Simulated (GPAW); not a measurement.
# In15CoP16 (InP32 Co1): moments or none

Aim: find out whether In15CoP16 (InP32 Co1) carries moments when they start parallel, and what they gain.

Method: PBE; plane waves with GPAW's PAW setups, scalar-relativistic, in GPAW 26.7.0.

### 1. Starting point

The structure is tetragonal, space group P-42m (No. 111). Conventional cell: a = 11.738 Å, b = 11.738 Å, c = 5.869 Å, α = 90.00°, β = 90.00°, γ = 90.00°. Nearest to Co lie 4 P at 2.54 Å. P has 3 In at 2.54 Å and 1 Co at 2.54 Å nearest. In has 4 P at 2.54 Å nearest. P has 4 In at 2.54 Å nearest. Nearest to In lie 4 P at 2.54 Å. Nearest to P lie 4 In at 2.54 Å. substitutional dopants on the host's lattice, its constants typed without a cited source, atoms not relaxed. Farther neighbours are not listed.

The cell is a made-up one and need not be a known phase.

### 2. Order 1, typed as ferro +

Parallel moments need no larger cell; this start tests for a ferromagnetic state only.

Input file order1.py:

```python
import json
import numpy as np
from ase import Atoms
from ase.parallel import paropen, parprint
from gpaw import GPAW

atoms = Atoms(['Co', 'P', 'In', 'P', 'In', 'P', 'In', 'P', 'In', 'P', 'In', 'P', 'In', 'P', 'In', 'P', 'In', 'P', 'In', 'P', 'In', 'P', 'In', 'P', 'In', 'P', 'In', 'P', 'In', 'P', 'In', 'P'],
    cell=[[11.738, 0.0, 0.0],
         [0.0, 11.738, 0.0],
         [0.0, 0.0, 5.869]],
    scaled_positions=[[0.0, 0.0, 0.0],
         [0.125, 0.125, 0.25],
         [0.0, 0.25, 0.5],
         [0.125, 0.375, 0.75],
         [0.25, 0.0, 0.5],
         [0.375, 0.125, 0.75],
         [0.25, 0.25, 0.0],
         [0.375, 0.375, 0.25],
         [0.0, 0.5, 0.0],
         [0.125, 0.625, 0.25],
         [0.0, 0.75, 0.5],
         [0.125, 0.875, 0.75],
         [0.25, 0.5, 0.5],
         [0.375, 0.625, 0.75],
         [0.25, 0.75, 0.0],
         [0.375, 0.875, 0.25],
         [0.5, 0.0, 0.0],
         [0.625, 0.125, 0.25],
         [0.5, 0.25, 0.5],
         [0.625, 0.375, 0.75],
         [0.75, 0.0, 0.5],
         [0.875, 0.125, 0.75],
         [0.75, 0.25, 0.0],
         [0.875, 0.375, 0.25],
         [0.5, 0.5, 0.0],
         [0.625, 0.625, 0.25],
         [0.5, 0.75, 0.5],
         [0.625, 0.875, 0.75],
         [0.75, 0.5, 0.5],
         [0.875, 0.625, 0.75],
         [0.75, 0.75, 0.0],
         [0.875, 0.875, 0.25]],
    pbc=True,
    magmoms=[3.0, 0.0, 0.0, 0.0, 0.0, 0.0, 0.0, 0.0, 0.0, 0.0, 0.0, 0.0, 0.0, 0.0, 0.0, 0.0, 0.0, 0.0, 0.0, 0.0, 0.0, 0.0, 0.0, 0.0, 0.0, 0.0, 0.0, 0.0, 0.0, 0.0, 0.0, 0.0])
atoms.calc = GPAW(mode={'name': 'pw', 'ecut': 450},
    xc='PBE',
    kpts={'size': (3, 3, 5), 'gamma': True},
    occupations={'name': 'fermi-dirac', 'width': 0.05},
    convergence={'density': 1e-05, 'energy': 1e-05},
    maxiter=200,
    mixer={'name': 'pulay', 'beta': 0.05, 'nmaxold': 6, 'weight': 50},
    symmetry={'tolerance': 1e-4},
    txt='order1.txt')
e = atoms.get_potential_energy(force_consistent=True)
res = {'free_energy': e, 'energy_sigma0': atoms.get_potential_energy(), 'fermi_energy': atoms.calc.get_fermi_level()}
res['moments'] = atoms.get_magnetic_moments().tolist()
res['total'] = atoms.get_magnetic_moment()
parprint('site moments (muB):', np.round(res['moments'], 3))
parprint(f"total moment: {res['total']:.3f} muB")
parprint(f'free energy: {e:.6f} eV')
atoms.calc.write('order1.gpw')
with paropen('results.json', 'w') as f:
    json.dump(res, f)
```

Launch:

```bash
$ OMP_NUM_THREADS=1 mpirun -n 4 gpaw python order1.py > order1.log
```

Numbers of over 12 decimals in the logs are rounded to 6 here.

Log:

```text
site moments (muB): [ 2.054e+00  1.100e-02  3.000e-03 -5.000e-03  3.000e-03 -5.000e-03
  1.000e-03 -6.000e-03  2.000e-03 -5.000e-03  3.000e-03  1.100e-02
 -1.000e-03 -6.000e-03  1.000e-03 -5.000e-03  2.000e-03 -5.000e-03
 -1.000e-03 -6.000e-03  3.000e-03  1.100e-02  1.000e-03 -5.000e-03
  1.000e-03 -6.000e-03 -1.000e-03 -5.000e-03 -1.000e-03 -5.000e-03
  1.000e-03  1.100e-02]
total moment: 2.330 muB
free energy: -140.099300 eV

--- order1.txt ---
Input parameters:
  mode=PW(ecut=450),
  convergence={'density': 1e-05, 'energy': 1e-05},
  kpts=MonkhorstPack(size=(3, 3, 5), gamma=True),
  maxiter=200,
  mixer=Pulay(name='pulay', nmaxold=6, beta=0.05, weight=50, sigma=0.015, g_ss=None),
  occupations=Occupations(name='fermi-dirac', width=0.05),
  symmetry=Symmetry(tolerance=0.0001),
  xc=XC(name='PBE')

Diagonalizing LCAO Hamiltonian
Converting LCAO to pw mode
        .----------------------------.
       /|                            |
      / |                            |
     /  |  P             P           |
    /   |       P              P     |
   /  In|            In              |
  /    P|         P   P          P   |
 *      .---In------------In---------.
 |     / P   P          P  P        /
 | In /       In In         In     /
 |   /         P             P    /
 |  /nP In         IP  In        /
 | /      In            In      /
 |/                            /
 Co------------In-------------*

Atoms  # Å, Bohr magnetons
|    | symbol |         x |         y |        z |    initial magnetic moments |
|----|--------|-----------|-----------|----------|-----------------------------|
|  0 |     Co |  0.000000 |  0.000000 | 0.000000 | ( 0.0000,  0.0000,  3.0000) |
|  1 |      P |  1.467250 |  1.467250 | 1.467250 | ( 0.0000,  0.0000,  0.0000) |
|  2 |     In |  0.000000 |  2.934500 | 2.934500 | ( 0.0000,  0.0000,  0.0000) |
|  3 |      P |  1.467250 |  4.401750 | 4.401750 | ( 0.0000,  0.0000,  0.0000) |
|  4 |     In |  2.934500 |  0.000000 | 2.934500 | ( 0.0000,  0.0000,  0.0000) |
|  5 |      P |  4.401750 |  1.467250 | 4.401750 | ( 0.0000,  0.0000,  0.0000) |
|  6 |     In |  2.934500 |  2.934500 | 0.000000 | ( 0.0000,  0.0000,  0.0000) |
|  7 |      P |  4.401750 |  4.401750 | 1.467250 | ( 0.0000,  0.0000,  0.0000) |
|  8 |     In |  0.000000 |  5.869000 | 0.000000 | ( 0.0000,  0.0000,  0.0000) |
|  9 |      P |  1.467250 |  7.336250 | 1.467250 | ( 0.0000,  0.0000,  0.0000) |
| 10 |     In |  0.000000 |  8.803500 | 2.934500 | ( 0.0000,  0.0000,  0.0000) |
| 11 |      P |  1.467250 | 10.270750 | 4.401750 | ( 0.0000,  0.0000,  0.0000) |
| 12 |     In |  2.934500 |  5.869000 | 2.934500 | ( 0.0000,  0.0000,  0.0000) |
| 13 |      P |  4.401750 |  7.336250 | 4.401750 | ( 0.0000,  0.0000,  0.0000) |
| 14 |     In |  2.934500 |  8.803500 | 0.000000 | ( 0.0000,  0.0000,  0.0000) |
| 15 |      P |  4.401750 | 10.270750 | 1.467250 | ( 0.0000,  0.0000,  0.0000) |
| 16 |     In |  5.869000 |  0.000000 | 0.000000 | ( 0.0000,  0.0000,  0.0000) |
| 17 |      P |  7.336250 |  1.467250 | 1.467250 | ( 0.0000,  0.0000,  0.0000) |
| 18 |     In |  5.869000 |  2.934500 | 2.934500 | ( 0.0000,  0.0000,  0.0000) |
| 19 |      P |  7.336250 |  4.401750 | 4.401750 | ( 0.0000,  0.0000,  0.0000) |
| 20 |     In |  8.803500 |  0.000000 | 2.934500 | ( 0.0000,  0.0000,  0.0000) |
| 21 |      P | 10.270750 |  1.467250 | 4.401750 | ( 0.0000,  0.0000,  0.0000) |
| 22 |     In |  8.803500 |  2.934500 | 0.000000 | ( 0.0000,  0.0000,  0.0000) |
| 23 |      P | 10.270750 |  4.401750 | 1.467250 | ( 0.0000,  0.0000,  0.0000) |
| 24 |     In |  5.869000 |  5.869000 | 0.000000 | ( 0.0000,  0.0000,  0.0000) |
| 25 |      P |  7.336250 |  7.336250 | 1.467250 | ( 0.0000,  0.0000,  0.0000) |
| 26 |     In |  5.869000 |  8.803500 | 2.934500 | ( 0.0000,  0.0000,  0.0000) |
| 27 |      P |  7.336250 | 10.270750 | 4.401750 | ( 0.0000,  0.0000,  0.0000) |
| 28 |     In |  8.803500 |  5.869000 | 2.934500 | ( 0.0000,  0.0000,  0.0000) |
| 29 |      P | 10.270750 |  7.336250 | 4.401750 | ( 0.0000,  0.0000,  0.0000) |
| 30 |     In |  8.803500 |  8.803500 | 0.000000 | ( 0.0000,  0.0000,  0.0000) |
| 31 |      P | 10.270750 | 10.270750 | 1.467250 | ( 0.0000,  0.0000,  0.0000) |

Unit cell  # Å
| periodic |         x |         y |        z |   lengths |    angles |
|----------|-----------|-----------|----------|-----------|-----------|
|      yes | 11.738000 |  0.000000 | 0.000000 | 11.738000 | 90.000000 |
|      yes |  0.000000 | 11.738000 | 0.000000 | 11.738000 | 90.000000 |
|      yes |  0.000000 |  0.000000 | 5.869000 |  5.869000 | 90.000000 |

Number of symmetries: 8

BZ-sampling:
  Number of BZ points: 45
  Number of IBZ points: 9

  Monkhorst-Pack size: [3, 3, 5]
  Monkhorst-Pack shift: [0, 0, 0]

K-points  # in reciprocal-cell coordinates
|   |                                coordinates |     weight |
|---|--------------------------------------------|------------|
| 0 | (  0.00000000,   0.00000000,   0.00000000) | 0.02222222 |
| 1 | (  0.00000000,   0.00000000,   0.20000000) | 0.04444444 |
| 2 | (  0.00000000,   0.00000000,   0.40000000) | 0.04444444 |
| 3 | (  0.33333333,   0.00000000,   0.00000000) | 0.08888889 |
| 4 | (  0.33333333,   0.00000000,   0.20000000) | 0.17777778 |
| 5 | (  0.33333333,   0.00000000,   0.40000000) | 0.17777778 |
| 6 | (  0.33333333,   0.33333333,   0.00000000) | 0.08888889 |
| 7 | (  0.33333333,   0.33333333,   0.20000000) | 0.17777778 |
| 8 | (  0.33333333,   0.33333333,   0.40000000) | 0.17777778 |

Plane wave coefficients: 17550
Cutoff: 450.000000 eV

Spin-components: 2 (collinear spins)
Bands:           177
Projectors:      176
Spin-degeneracy: 1
Datatype:        complex128

Parallelization:
  kpt:    4
  domain: 1
  band:   1

Density:
  Valence electrons: 284.0
  Components: 2
  Grid points: [60 60 30]
  Charge: 0.0  # |e|

Potential:
  Grid points: [60 60 30]

species:
  Co:
    name:    Cobalt
    Z:       27.0
    valence: 9
    core:    18
    charge:  0.0  # [|e|]
    compensation charges:
      type: gauss
      rc: 0.32  # [Å]
      lmax: 2
    cutoffs:
      filter: 1.87  # [Å]
      core: 2.55  # [Å]
    projectors
    | kind |    occ | energy [eV] | rcut [Å] |
    |------|--------|-------------|----------|
    |   4s |  2.000 |      -5.469 |    1.005 |
    |   4p |  0.000 |      -1.277 |    1.058 |
    |   3d |  7.000 |      -8.205 |    1.005 |
    |    s |        |      21.742 |    1.005 |
    |    p |        |      25.934 |    1.058 |
    |    d |        |      19.007 |    1.005 |

    Using partial waves for Co as LCAO basis

  P:
    name:    Phosphorus
    Z:       15.0
    valence: 5
    core:    10
    charge:  0.0  # [|e|]
    compensation charges:
      type: gauss
      rc: 0.30  # [Å]
      lmax: 2
    cutoffs:
      filter: 1.69  # [Å]
      core: 1.81  # [Å]
    projectors
    | kind |    occ | energy [eV] | rcut [Å] |
    |------|--------|-------------|----------|
    |   3s |  2.000 |     -13.968 |    0.953 |
    |   3p |  3.000 |      -5.506 |    0.953 |
    |    s |        |      13.244 |    0.953 |
    |    p |        |      21.705 |    0.953 |
    |    d |        |       0.000 |    0.953 |

    Using partial waves for P as LCAO basis

  In:
    name:    Indium
    Z:       49.0
    valence: 13
    core:    36
    charge:  0.0  # [|e|]
    compensation charges:
      type: gauss
      rc: 0.36  # [Å]
      lmax: 2
    cutoffs:
      filter: 2.09  # [Å]
      core: 2.48  # [Å]
    projectors
    | kind |    occ | energy [eV] | rcut [Å] |
    |------|--------|-------------|----------|
    |   5s |  2.000 |      -8.203 |    1.185 |
    |   5p |  1.000 |      -2.521 |    1.244 |
    |   4d | 10.000 |     -18.629 |    1.148 |
    |    s |        |      19.008 |    1.185 |
    |    p |        |      24.691 |    1.244 |
    |    d |        |       8.583 |    1.148 |

    Using partial waves for In as LCAO basis

Reference energy: -2586380.623347  # eV

eigensolver:
  PPCG
  Converge bands: occupied
  niter=2

density mixing:
  Pulay-Mixer
  Linear mixing parameters: 0.05
  Old densities: 6
  Fourier metric: weight=50, sigma=0.015

occupation numbers:
  Fermi-Dirac:
    width: 0.0500  # eV

poisson solver:
  ecut: 3600.000000  # eV

xc functional:
  name: PBE with 2 nearest neighbor stencil

convergence criteria:
- Maximum integral of absolute [dens]ity change: 1e-05 electrons / valence electron
- Maximum [total energy] change in last 3 cyles: 1e-05 eV / valence electron
- Maximum integral of absolute [eigenst]ate change: 4e-08 eV^2 / valence electron
maximum number of iterations: 200

SCF iterations
|iter     |      energy | eigst |  dens |  magmom |
|---------|-------------|-------|-------|---------|
|iter:   1|       0s | -144.978681 | -0.24 |       |  +3.0068|
|iter:   2|      48s | -144.004742 | -1.45 | -1.07 |  +2.9716|
|iter:   3|      95s | -143.206815 | -2.57 | -1.13 |  +3.0091|
|iter:   4|     143s | -140.037248 | -1.27 | -1.16 |  +3.1601|
|iter:   5|     190s | -140.122144 | -1.90 | -1.43 |  +3.1301|
|iter:   6|     238s | -140.341844 | -2.42 | -1.55 |  +3.1496|
|iter:   7|     285s | -140.045021 | -2.57 | -1.79 |  +3.0844|
|iter:   8|     333s | -140.094163 | -3.11 | -2.10 |  +3.0163|
|iter:   9|     381s | -140.068669 | -3.16 | -2.15 |  +3.0044|
|iter:  10|     428s | -140.058321 | -4.58 | -2.25 |  +2.9941|
[... 22 iterations left out ...]
|iter:  33|    1349s | -140.068144c| -7.81c| -4.33 |  +2.3415|
|iter:  34|    1371s | -140.068144c| -8.17c| -4.36 |  +2.3415|
|iter:  35|    1394s | -140.068148c| -8.22c| -4.36 |  +2.3411|
|iter:  36|    1416s | -140.068160c| -8.18c| -4.35 |  +2.3399|
|iter:  37|    1439s | -140.068181c| -7.80c| -4.35 |  +2.3380|
|iter:  38|    1461s | -140.068190c| -8.09c| -4.36 |  +2.3371|
|iter:  39|    1507s | -140.068237c| -7.84c| -4.36 |  +2.3327|
|iter:  40|    1529s | -140.068248c| -8.35c| -4.76 |  +2.3320|
|iter:  41|    1552s | -140.068270c| -7.85c| -4.94 |  +2.3300|
|iter:  42|    1574s | -140.068274c| -8.43c| -5.03c|  +2.3295|

Converged in 42 steps
Energy contributions relative to reference atoms: (reference = -2586380.623347)

Energy contributions:
  Kinetic:         337.385761
  Coulomb:        -311.766722
  Zero:              3.203384
  External:          0.000000
  Xc:             -168.859670
  Entropy:          -0.062053
  Spinorbit:         0.000000
  ----------------------------
  Free energy:    -140.099300
  Extrapolated:   -140.068274

dipole moment: (-149.718253, -149.718253, -153.693195)  # |e|*Ang

Total magnetic moment: (0.000000, 0.000000, 2.329548)

Local magnetic moments
|        x |        y |         z |
|----------|----------|-----------|
| 0.000000 | 0.000000 |  2.054328 |  # Co   0
| 0.000000 | 0.000000 |  0.010634 |  # P    1
| 0.000000 | 0.000000 |  0.003276 |  # In   2
| 0.000000 | 0.000000 | -0.004787 |  # P    3
| 0.000000 | 0.000000 |  0.003276 |  # In   4
| 0.000000 | 0.000000 | -0.004787 |  # P    5
| 0.000000 | 0.000000 |  0.001322 |  # In   6
| 0.000000 | 0.000000 | -0.006260 |  # P    7
| 0.000000 | 0.000000 |  0.001831 |  # In   8
| 0.000000 | 0.000000 | -0.004787 |  # P    9
| 0.000000 | 0.000000 |  0.003276 |  # In  10
| 0.000000 | 0.000000 |  0.010634 |  # P   11
| 0.000000 | 0.000000 | -0.000519 |  # In  12
| 0.000000 | 0.000000 | -0.006260 |  # P   13
| 0.000000 | 0.000000 |  0.001322 |  # In  14
| 0.000000 | 0.000000 | -0.004787 |  # P   15
[...]
| 0.000000 | 0.000000 |  0.001322 |  # In  22
| 0.000000 | 0.000000 | -0.004787 |  # P   23
| 0.000000 | 0.000000 |  0.001052 |  # In  24
| 0.000000 | 0.000000 | -0.006260 |  # P   25
| 0.000000 | 0.000000 | -0.000519 |  # In  26
| 0.000000 | 0.000000 | -0.004787 |  # P   27
| 0.000000 | 0.000000 | -0.000519 |  # In  28
| 0.000000 | 0.000000 | -0.004787 |  # P   29
| 0.000000 | 0.000000 |  0.001322 |  # In  30
| 0.000000 | 0.000000 |  0.010634 |  # P   31

Fermi level: 4.632
Eigenvalues  # (at kpt = [0.000, 0.000, 0.000])
| band index |      eig [eV] | occ [0-1] |      eig [eV] | occ [0-1] |
|------------|---------------|-----------|---------------|-----------|
|          0 |        -9.593 |     1.000 |        -9.595 |     1.000 |
|        ... |               |           |               |           |
|        133 |         3.413 |     1.000 |         3.643 |     1.000 |
|        134 |         3.453 |     1.000 |         3.643 |     1.000 |
|        135 |         3.453 |     1.000 |         3.710 |     1.000 |
|        136 |         3.707 |     1.000 |         4.349 |     0.997 |
|        137 |         3.825 |     1.000 |         4.421 |     0.986 |
|        138 |         3.838 |     1.000 |         4.453 |     0.973 |
|        139 |         4.036 |     1.000 |         4.483 |     0.952 |
|        140 |         4.036 |     1.000 |         4.483 |     0.952 |
|        141 |         4.910 |     0.004 |         5.537 |     0.000 |
|        142 |         4.925 |     0.003 |         5.649 |     0.000 |
|        143 |         4.925 |     0.003 |         5.720 |     0.000 |
|        144 |         5.514 |     0.000 |         5.720 |     0.000 |
|        145 |         6.570 |     0.000 |         6.624 |     0.000 |
|        146 |         6.570 |     0.000 |         6.624 |     0.000 |
|        147 |         6.581 |     0.000 |         6.633 |     0.000 |
|        148 |         7.038 |     0.000 |         7.044 |     0.000 |
|        ... |               |           |               |           |
|        176 |         9.850 |     0.000 |        10.264 |     0.000 |

No gap
No difference between direct/indirect transitions
```

Wall time 27 min (4 MPI ranks of Arm Neoverse V1, shared host); peak memory 3.2 GiB.

Spin moment in the augmentation sphere by element, in μB:

| element | atoms | mean | spread (r.m.s.) | least | largest |
| --- | --- | --- | --- | --- | --- |
| Co | 1 | 2.05 | 0.00 | 2.05 | 2.05 |
| P | 16 | 0.00 | 0.01 | -0.01 | 0.01 |
| In | 15 | 0.00 | 0.00 | 0.00 | 0.00 |

The atoms farthest from the mean of their element:

| atom | x, y, z (Å) | spin moment in the augmentation sphere (μB) |
| --- | --- | --- |
| P2 | 1.47, 1.47, 1.47 | 0.01 |
| P12 | 1.47, 10.27, 4.40 | 0.01 |
| P32 | 10.27, 10.27, 1.47 | 0.01 |
| P22 | 10.27, 1.47, 4.40 | 0.01 |
| P20 | 7.34, 4.40, 4.40 | -0.01 |
| P26 | 7.34, 7.34, 1.47 | -0.01 |
| P14 | 4.40, 7.34, 4.40 | -0.01 |
| P8 | 4.40, 4.40, 1.47 | -0.01 |

Numbers from this step:

| Quantity | Value |
| --- | --- |
| magnetization | 2.330 μB |
| final state | ferromagnetic |

After 42 cycles the largest moment stands at 2.05 μB.

(Continued in part 2 of 2.)

[Logs and program files are shortened in this print: banners, set-up blocks, solver, clock and traceback lines can be left out without a mark of their own.]

[Logs are printed without paths, hosts, clocks, repeated set-up lines and the standing remarks that a program may print on its own settings, such as how far it seeks lower states.]

[Hosts, paths, dates, database ids (printed as entryN), source tags and the programs' standing remarks are cut or masked in the printed files.]

[Where a cell is said to come from a database of computed structures, the database is the Materials Project.]
